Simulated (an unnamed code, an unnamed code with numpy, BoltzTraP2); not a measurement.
# Sr2TeS (invented, alpha-NaFeO2 type): deformation potentials from strained cells, part 2 of 2

What does a small strain do to the gap and valleys of Sr2TeS (invented, alpha-NaFeO2 type)? The cell was relaxed beforehand at this level; its volume lies 9.0 % under that of the starting entry.

unnamed code; DFT LDA, scalar-relativistic, plane waves, PAW.

So far. Step 5 (Strained cell: uniform, -0.5 %): The pressure is 0.75 GPa.

## Step 8: Strained cell: along z, +0.5 % (continued)

From the run's Fermi level; bands 1 to 21 are filled. Levels at the listed points:

| k1 | k2 | k3 | band 19 (eV) | band 20 (eV) | band 21 (eV) | band 22 (eV) | band 23 (eV) | band 24 (eV) |
| --- | --- | --- | --- | --- | --- | --- | --- | --- |
| 0 | 0.5 | 0.5 | -2.396 | -1.736 | -1.342 | 0.6642 | 3.28 | 3.944 |
| 0.5 | 0 | 0.5 | -2.396 | -1.736 | -1.342 | 0.6642 | 3.28 | 3.944 |
| 0.5 | 0.5 | 0 | -2.396 | -1.736 | -1.342 | 0.6642 | 3.28 | 3.944 |
| 0 | 0 | 0 | -1.185 | -0.6642 | -0.6642 | 1.867 | 2.533 | 2.533 |

## Step 9: Strained cell: along z, -0.5 %

The opposite sign, so that central differences cancel the even orders.

The cell differs from the one that the last finished run ended in (a 7.684 → 7.616 Å, b 7.684 → 7.616 Å, c 7.684 → 7.616 Å, α 33.1 → 33.4°, β 33.1 → 33.4°, γ 33.1 → 33.4°).

input.yaml

```yaml
crystal:
  lattice:
    - [2.1885842624, 1.263579713, 7.1842914776]
    - [-2.1885842624, 1.263579713, 7.1842914776]
    - [0.0, -2.5271594261, 7.1842914776]
  atoms:
    - { symbol: S, position: [1.0, 0.0, 0.0] }
    - { symbol: Te, position: [0.5, 0.5, 0.5] }
    - { symbol: Sr, position: [0.2580784848, 0.2580784848, 0.2580784848] }
    - { symbol: Sr, position: [0.7419215152, 0.7419215152, 0.7419215152] }
kpoints:
  mp_grid: { grid: [6, 6, 6] }
hamiltonian:
  xc: lda
scf:
  occupations: { method: gaussian, width: 0.01 }
  n_extra_bands: 8
output:
  forces: true
  stress: true
  eigenvalues: true
  eigenstates:
    kpoints: [[0.0, 0.5, 0.5], [0.5, 0.0, 0.5], [0.5, 0.5, 0.0], [0.0, 0.0, 0.0]]
  write_potential: true
  volumetric_format: npy
relax:
  adjacent_minimum: "off"
  f_tol: 0.002
  max_steps: 30
```

Command:

```console
$ dft run input.yaml --threads 2 --pin off --max-ram 5120MiB --backend cpu --events-out ev --progress --plain --runs-dir out
```

Numbers of over 12 decimals in the logs are rounded to 6 here.

Output:

```text
[...]
Crystal: 4 atoms, lattice volume = 119.207 Å³
Basis set: ecut = 420 eV, 2383 PW (Γ), FFT grids on a1−a2, a2, −a2+a3
Bands: 29, of which v1, the nominal top of the filled ones, is band 21 counted from 1 (20 counted from 0)
Symmetry: 12 space group operations
[...]
k-points: 32 of 216
[...]
--- Relaxed structure (3 steps of the walk, 2 accepted, 0 SCFs on fresh bases) ---
  F+E_penalty+E_count = -14593.28246190 eV   max|allowed force component| = 1.007e-5 eV/Å
  atoms:
    - { symbol: S, position: [1.0, 5.551115123125783e-17, 0.0] }
    - { symbol: Te, position: [0.500000, 0.500000, 0.500000] }
    - { symbol: Sr, position: [0.258109, 0.258109, 0.258109] }
    - { symbol: Sr, position: [0.741891, 0.741891, 0.741891] }
[key lines of the parts left out:]
SCF converged after 4 iterations
Free energy (F): -14593.282462 eV
Fermi energy:    7.942012 eV
P = ⅓ Tr σ = 0.2488 GPa (2.488 kbar)
```

The job ended after 6 s (2 threads of Intel Xeon 6975P-C (Granite Rapids), shared host; peak memory 0.48 GiB).

From the run's Fermi level; bands 1 to 21 are filled. Levels at the listed points:

| k1 | k2 | k3 | band 19 (eV) | band 20 (eV) | band 21 (eV) | band 22 (eV) | band 23 (eV) | band 24 (eV) |
| --- | --- | --- | --- | --- | --- | --- | --- | --- |
| 0 | 0.5 | 0.5 | -2.36 | -1.699 | -1.348 | 0.6639 | 3.336 | 4.011 |
| 0.5 | 0 | 0.5 | -2.36 | -1.699 | -1.348 | 0.6639 | 3.336 | 4.011 |
| 0.5 | 0.5 | 0 | -2.36 | -1.699 | -1.348 | 0.6639 | 3.336 | 4.011 |
| 0 | 0 | 0 | -1.131 | -0.6638 | -0.6638 | 1.953 | 2.52 | 2.52 |

## Step 10: Deformation potentials

Levels of different cells share no zero. Differences between bands need none; single edges are taken against a deep semicore band.

This step: DFT LDA, scalar-relativistic, plane waves, PAW (unnamed code with numpy post-processing).

Numbers from this step:

```
modulus for uniform scaling (Voigt)     : 47.5 GPa
conduction volume potential             : 1.932 eV, from the deepest semicore band
valence volume potential                : -1.108 eV, from the deepest semicore band
longitudinal constants                  : 83.5, 83.5, 74.8 GPa, along x, y and z of the run's Cartesian frame, ions relaxed
effective acoustic potentials           : 1.85, 2.41 eV, electrons and holes, as the scattering model takes them: the volume part, with a shear part where a uniaxial potential or b and d were obtained; below cubic symmetry the r.m.s. over the strain directions that were run, each counted once
bulk modulus                            : 47.5 GPa
volume deformation potential of the gap : 3.04 eV, dE_gap/dlnV
pressure coefficient of the gap         : -64.1 meV/GPa
```

Central differences at +-0.005; hydro per unit volume strain; mean over a degenerate set; potential at the nuclei: smooth potential under a Gaussian of 0.2 Å, mean over atoms; neither reference gives absolute potentials. Deformation, by row:

| strain | band | point | kx (Å⁻¹) | ky (Å⁻¹) | kz (Å⁻¹) | dE/d(strain), from the electrostatic potential at the nuclei (eV) | the same from the deepest semicore band (eV) | lowest branch less the mean (eV) | highest branch less the mean (eV) |
| --- | --- | --- | --- | --- | --- | --- | --- | --- | --- |
| hydro | conduction | F | 0.718 | 0.414 | -0.29 | - | 1.932 | - | - |
| hydro | valence | Γ | 0 | 0 | 0 | - | -1.108 | 0 | 0 |
| xx | conduction | F | 0.718 | 0.414 | -0.29 | - | 2.484 | - | - |
| xx | conduction | F | 0 | -0.829 | -0.29 | - | 2.025 | - | - |
| xx | valence | Γ | 0 | 0 | 0 | - | -2.218 | -2.334 | 2.334 |
| zz | conduction | F | 0.718 | 0.414 | -0.29 | - | 1.161 | - | - |
| zz | valence | Γ | 0 | 0 | 0 | - | 1.1 | 0 | 0 |

One per cent more volume, by uniform scaling, moves the gap of 1.33 eV by +30 meV.

## Step 11: Results

| Item | Value |
| --- | --- |
| modulus for uniform scaling (Voigt) | 47.5 GPa |
| conduction volume potential | 1.932 eV, from the deepest semicore band |
| valence volume potential | -1.108 eV, from the deepest semicore band |
| longitudinal constants | 83.5, 83.5, 74.8 GPa, along x, y and z of the run's Cartesian frame, ions relaxed |
| effective acoustic potentials | 1.85, 2.41 eV, electrons and holes, as the scattering model takes them: the volume part, with a shear part where a uniaxial potential or b and d were obtained; below cubic symmetry the r.m.s. over the strain directions that were run, each counted once |
| bulk modulus | 47.5 GPa |
| volume deformation potential of the gap | 3.04 eV, dE_gap/dlnV |
| pressure coefficient of the gap | -64.1 meV/GPa |

What this shows: The gap changes by 3.04 eV per unit of uniform volume strain, and by -64 meV per GPa of hydrostatic pressure. Uniform shrinking of the cell narrows the gap. Differences between bands need no reference. Shifts of a single edge depend on the reference, and the one used here is not absolute. Spin–orbit coupling is left out, which can shift and split bands of the heavier elements. The structure was built on a prototype and is not known to exist; its stability against other structures was not tested.

[Launcher and loader lines and one remark on files are left out of these logs.]

[Logs are printed without paths, hosts, clocks, repeated set-up lines and the standing remarks that a program may print on its own settings, such as how far it seeks lower states.]

[Hosts, paths, dates, database ids (printed as entryN), source tags and the programs' standing remarks are cut or masked in the printed files.]
